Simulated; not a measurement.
# Random alloy of the zinc-blende AlAs-InAs line, x = 0.125 (64 atoms): relaxation and levels of theory

Which bonds does the relaxation leave, and how do the Kohn-Sham gap, forces and pressure change with k-mesh and functional?

Calculated with an electronic-structure code: Kohn-Sham DFT, PBE, PAW (set soft_2), plane waves; cutoff 420 eV, k-mesh 2×2×2, fermi-dirac smearing of 0.1 eV.

**The cell**

The cell holds 64 atoms: 28 Al, 32 As and 4 In. Its edges and angles: a = 11.575 Å, b = 11.575 Å, c = 11.575 Å, α = 90.0°, β = 90.0°, γ = 90.0°. It derives from AlAs (zinc-blende AlAs-InAs) and InAs, repeated 2×2×2. Zinc-blende AlAs-InAs: 64 atoms, 4 of 32 Al sites given to In at random, cell and internal coordinates interpolated linearly between the end members (Vegard's rule); not relaxed, displaced by a Gaussian of 0.02 Å. Lattice constants are starting values near those of PBE.

Cell and atoms were relaxed with PBE. The walk converged after 4 steps by the program's count, with a largest force component of 0.0029 eV/Å; it began at an r.m.s. force component of 0.46 eV/Å. The edges went from 11.575, 11.575, 11.575 to 11.560, 11.563, 11.564 Å, and the volume from 24.232 to 24.153 Å³ an atom (-0.3 %).

The input of the reference single point:

```yaml
crystal:
  lattice:
    - [11.56033, 0.00022, 0.00083]
    - [0.00022, 11.56332, -1.0e-05]
    - [0.00083, -1.0e-05, 11.5637]
  atoms:
    - { symbol: Al, position: [0.99985, 3.0e-05, 0.99986] }
    - { symbol: As, position: [0.12467, 0.12331, 0.12613] }
    - { symbol: Al, position: [0.9999, 0.24791, 0.2484] }
    - { symbol: As, position: [0.11657, 0.36821, 0.38128] }
    [... 58 atom lines left out ...]
    - { symbol: Al, position: [0.75026, 0.75029, 0.50003] }
    - { symbol: As, position: [0.87518, 0.87525, 0.62442] }
kpoints:
  mp_grid: { grid: [2, 2, 2] }
hamiltonian:
  xc: pbe
scf:
  occupations: { method: fermi_dirac, width: 0.1 }
output:
  forces: true
  stress: true
  populations: true
  dos:
    method: { smearing: { sigma: 0.08 } }
    de: 0.05
    projected: { site_lists: { Al: [Al], As: [As], In: [In] } }
  eigenvalues: true
  write_density: true
  write_potential: true
  volumetric_format: npy
```

**Bonds after relaxation**

Bonds by pair of elements; cutoffs follow the first minimum of g(r), held within bounds set by covalent radii, and pairs that aren't listed don't count as bonded:

```
pair A-B  cutoff (Å)  bonds  mean length (Å)  spread (Å)  shortest (Å)  B about A  A about B
   As-Al        2.93    112             2.48       0.011          2.46        3.5          4
   As-In        3.05     16             2.64       0.007          2.62        0.5          4
```

How many atoms have how many bonded neighbours:

```
element  mean   4
     Al     4  28
     As     4  32
     In     4   4
```

**Levels of theory**

Single points at the relaxed geometry:

| functional | k-mesh | Kohn-Sham gap (eV) | pressure (GPa) | r.m.s. force component (eV/Å) | SCF cycles | time |
| --- | --- | --- | --- | --- | --- | --- |
| PBE | 2×2×2 | 1.423 | 0.00 | 0.001 | 8 | 10 s |
| PBE | 3×3×3 | 1.423 | 0.01 | 0.001 | 8 | 13 s |
| r2SCAN | 2×2×2 | 1.835 | -1.92 | 0.013 | 8 | 11 s |
| PBEsol | 2×2×2 | 1.340 | -2.02 | 0.021 | 8 | 6.7 s |

The gap is that between the highest filled and lowest empty Kohn-Sham level on the run's k-points. Cutoffs: 420 eV for PBE and PBEsol; 500 eV for r2SCAN.

**Findings**

The Kohn-Sham gap is 1.42 eV with PBE on the 2×2×2 mesh and 1.42 eV on 3×3×3. On the reference's mesh the gap changes with r2SCAN by +0.41 eV and PBEsol by -0.08 eV. Against the reference the pressure changes with r2SCAN by -1.9 GPa and PBEsol by -2.0 GPa; a negative change means a smaller volume than PBE would take. The denser mesh moves the energy by -1.1 meV/atom and the pressure by +0.01 GPa.

Limits: All single points share the geometry relaxed with PBE. One random arrangement of the atoms on their sites. Spin–orbit coupling is left out; it splits the top valence bands of compounds with Ge, As, Se, Sb or Te and narrows their gaps.

Wall times in the study that this comes from, which may hold more runs than are used here (Al7InAs8, 64 atoms), all on 1 × NVIDIA H100 80GB HBM3 with 6 threads of AMD EPYC 7R13 (Zen 3), shared host:

| run | level | k-mesh | cutoff | wall time |
| --- | --- | --- | --- | --- |
| SCF | PBE | 2×2×2 | 420 eV | 3.9 s |
| cell relaxation | PBE | 2×2×2 | 420 eV | 20 s |
| SCF and DOS | PBE | 2×2×2 | 420 eV | 10 s |
| SCF and DOS | PBE | 3×3×3 | 420 eV | 13 s |
| SCF and DOS | r2SCAN | 2×2×2 | 500 eV | 11 s |
| SCF and DOS | PBEsol | 2×2×2 | 420 eV | 6.7 s |

[Logs are printed without paths, hosts, clocks, repeated set-up lines and the standing remarks that a program may print on its own settings, such as how far it seeks lower states.]

[Hosts, paths, dates, database ids (printed as entryN), source tags and the programs' standing remarks are cut or masked in the printed files.]
